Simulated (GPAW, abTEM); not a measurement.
## Janus WSeS monolayer: independent atoms against a DFT potential

Question: image and diffraction simulations usually add up neutral spherical atoms. How large is the error for a Janus WSeS monolayer, in scanning-probe images and phase-contrast images?

The sheet lies in the middle of a cell with vacuum above and below. All numbers are calculated.

## Step 1: Relax the structure

The density hangs on the geometry, so the atoms and the in-plane cell are relaxed first, with the symmetry held. The cutoff is set higher than for the density because stress converges slowly with plane waves.

Settings: GPAW 26.7.0, PBE, 750 eV, 8×8×1 k-points, Fermi–Dirac width 0.05 eV, BFGS to 0.02 eV/Å.

```text
cell
1.0
     3.180000000    0.000000000    0.000000000
    -1.590000000    2.753960784    0.000000000
     0.000000000   -0.000000000   12.340000000
W S Se
1 1 1
Direct
0.000000000 0.000000000 0.500000000
0.666666667 0.333333333 0.627228525
0.666666667 0.333333333 0.372771475
```

```console
$ OMP_NUM_THREADS=1 mpirun -n 4 gpaw python run.py > gpaw.log
```

```text
BFGS:    0      -20.910034        3.437756
BFGS:    1      -21.161006        1.232035
BFGS:    2      -21.217911        0.434641
BFGS:    3      -21.228912        0.213892
...
BFGS:    7      -21.231462        0.065626
BFGS:    8      -21.231580        0.036637
BFGS:    9      -21.231607        0.006977
cell  3.2518 3.2518 12.3400  90.00 90.00 120.00
volume 113.003 A^3, largest force 0.007 eV/A, largest stress 0.00 GPa
```

After 9 steps the area has changed by +4.6 % and the energy by -0.322 eV; the largest stress left is 0.00 GPa (averaged over the vacuum too). It took 1.8 min on 4 cores of Arm Neoverse N1 (shared host), peak memory 1 GiB.

Shortest distances after relaxation: S–W 2.427 Å, Se–W 2.542 Å, S–Se 3.251 Å, S–S 3.252 Å.

## Step 2: Density and charge transfer

Fast electrons feel the potential of the nuclei and of all the electrons, so the PAW density is rebuilt with its core regions. Subtracting spherical free atoms from the same code cancels the cores and leaves the deformation density Δρ, the part due to bonding.

Settings: PBE, 600 eV, 9×9×1 k-points, Fermi–Dirac width 0.05 eV; primitive cell of 3 atoms.

```console
$ OMP_NUM_THREADS=1 mpirun -n 4 gpaw python run.py > gpaw.log
```

```text
|iter:   1|       0s |  -21.517188 | +0.09 |       |
|iter:   2|       1s |  -21.470436 | -1.57 | -1.19 |
|iter:   3|       1s |  -21.328466 | -1.48 | -1.23 |
...
|iter:  11|       6s |  -21.227316c| -6.68 | -5.03c|
|iter:  12|       7s |  -21.227316c| -7.14 | -5.50c|
|iter:  13|       8s |  -21.227316c| -7.53c| -6.09c|
```

```text
grid (40, 40, 140)  electrons 124.000  moved by bonding 0.661 e
deformation density beyond 0.5 A of the nuclei: max 0.146, min -0.115 e/A^3
atom        x       y       z   Voronoi charge  moment
W 1    0.0000  0.0000  0.5047      0.153       0.00
S 2    0.6667  0.3333  0.6294     -0.109       0.00
Se3    0.6667  0.3333  0.3659     -0.044       0.00
mean inner potential of superposed free atoms 10.481 V
total magnetic moment 0.000 muB
```

Deformation density in a plane through the shortest contact of the W atom at the origin, in 0.01 e/Å³ (clipped at ±99); x from -1.6 to 4.0 Å, y from 2.4 down to -2.4 Å:

```text
 -7   1  13   9   .   .   .  -1  -1  -1  -1   0   0   0   0   0
 -3  -2   7   4  -6   .  -3  -3  -2  -1  -1  -1   0   0   0   0
 -4   0   3   5   9  12   7   0  -1  -2  -1  -1  -1   0   0   0
  1   2   2   2   8  11   6   1  -1  -1  -2  -1   0   0   0   0
  2   2  -2  -5  -5  -3  -4  -1   2   0  -3   0   3   1   0   0
  0  -2  -6   1   .  -5  -5   2  10   5  -5   .   8   3   0  -1
 -1  -4  -9  -4   .   .  -7   4  14   6   .   .  -3  -1  -1  -1
  1   1  -3  -2   .   1  -5   0   8   2  -6   .  -4  -3  -2  -1
  3   8   6  -4  -9  -6  -4   0   4   6   9  11   5   0  -2  -2
  1   7   6   0  -5  -3   1   2   2   3   9  11   5   0  -1  -2
  0   1   2   0  -1   0   2   1  -3  -5  -4  -3  -4   0   2  -1
  0  -3  -2  -1  -1   0   0  -3  -6   1   .  -4  -6   4  10   3
  0  -2  -2  -2  -2  -1  -1  -6  -9   .   .   .  -5   7  14   3
```

Atoms in or within 0.15 Å of the plane: W (2.2, -2.4), W (0.0, 0.0), S (2.4, 0.0), S (0.2, 2.4) Å. Dots mark points within about 0.45 Å of a nucleus; large values next to them are atomic features.

S gains most (-0.11 e) and W loses most (+0.15 e), as electronegativity suggests. Such charges fall far short of formal ones, since overlapping free atoms already put density on their neighbours. Along the shortest contact from the W atom at the map's origin, W–S at 2.43 Å, Δρ is +0.11 e/Å³ at the midpoint and highest, +0.14, 1.45 Å from W (points within 0.5 Å of a nucleus left out): a bond charge, the mark of covalency, pulled towards S. At the midpoints of other shortest contacts it is +0.10 (W–Se, 2.54 Å), -0.01 (S–Se, 3.25 Å) and 0.00 (Se–Se, 3.25 Å) e/Å³. Point values carry grid noise of about 0.01 e/Å³. The printed inner potential is divided by a volume that includes the vacuum. The run needed 13 iterations, 15 s.

## Step 3: The functional ladder

The same geometry is run with other functionals, to see whether the bonding signal is larger than the spread between approximations. Free atoms are LDA for LDA and PBE otherwise; meta-GGAs and hybrids keep PBE cores. Any other changed setting is in the row's label.

```csv
run,q(S) (e),moved (e),time
PBE,-0.109,0.661,15 s
LDA,-0.102,0.632,13 s
r2SCAN,-0.119,0.705,32 s
```

The charge moved by bonding spans 0.632 to 0.705 e. Times are from shared hosts.

## Step 4: Scanning probe: integrated centre of mass and ABF

The integrated centre-of-mass signal follows the projected potential of a thin sample, so it responds to any shift of charge; annular bright field is given beside it. The probe is focused on the sheet.

Settings: abTEM 1.0.9, 60 kV, 4×3×1 cells, grid 96×123, 12 slices, atoms at rest, semi-angle 25 mrad, ABF 12–25 mrad, Gaussian source blur σ = 0.35 Å; iCOM in arbitrary units. Columns, named by their atoms per repeat: W (0.00, 0.00), SeS (1.63, 0.94), void (0.00, 1.88) Å; 'void' is a point in the widest open channel.

```csv
column,"iCOM − void, atoms",bonded,change (%),"ABF, atoms (%)",bonded (%)
W,0.0263,0.0263,-0.1,68.44,68.43
SeS,0.0297,0.0291,-2.1,69.19,69.22
```

Against the void, SeS changes by -2.1 % and W by -0.1 %. Screening by site charges alone doesn't account for these signs and sizes; the redistribution between atoms, bonds and voids matters as well. At these points the largest ABF change is 0.028 % of the beam. Time: 8.9 s.

## Step 5: Phase-contrast images through focus

Defocus sets how strongly, and with which sign, the lens passes each spatial frequency; bonding changes the potential mostly at the lowest ones. Defocus counts from the exit plane, 5.9 Å below the sheet's middle.

Settings: abTEM 1.0.9, 60 kV, 3×2×1 cells, grid 123×142, 12 slices, atoms at rest, Cs -8 μm, focal spread 40 Å, aperture 35 mrad; positive defocus is underfocus. Intensity relative to vacuum, independent atoms / with bonding. Columns, named by their atoms per repeat: W (0.00, 0.00), SeS (1.63, 0.94), void (0.00, 1.88) Å; 'void' is a point in the widest open channel.

```csv
defocus (Å),W,SeS,void
-200,0.922 / 0.921,0.872 / 0.874,1.130 / 1.126
-130,0.980 / 0.984,1.044 / 1.037,0.569 / 0.571
-40,1.065 / 1.067,1.149 / 1.143,0.834 / 0.837
130,0.969 / 0.968,0.923 / 0.925,1.141 / 1.137
200,0.962 / 0.966,1.035 / 1.027,0.534 / 0.536
```

The largest change at any listed point, and its share of that image's contrast range (maximum minus minimum): 0.004 (2 %) at -200 Å, 0.007 (1 %) at -130 Å, 0.006 (2 %) at -40 Å, 0.004 (2 %) at 130 Å, 0.008 (1 %) at 200 Å.

## Step 6: Answer

Putting the DFT potential in place of independent atoms changes iCOM column contrast by -2.1 to -0.1 % and phase contrast by up to 2 % of its range. The shortest bond, W–S, has Δρ = +0.11 e/Å³ at its midpoint, a covalent bond charge. Limits: the bonding term is static and added to Lobato atoms; no inelastic scattering; no dipole correction for the polar sheet.

[Outputs are excerpts: Python notices, other lines and further rows are left out; steps that failed or that the build refused (PBEsol, TPSS) are not shown.]

[Logs are printed without paths, hosts, clocks, repeated set-up lines and the standing remarks that a program may print on its own settings, such as how far it seeks lower states.]
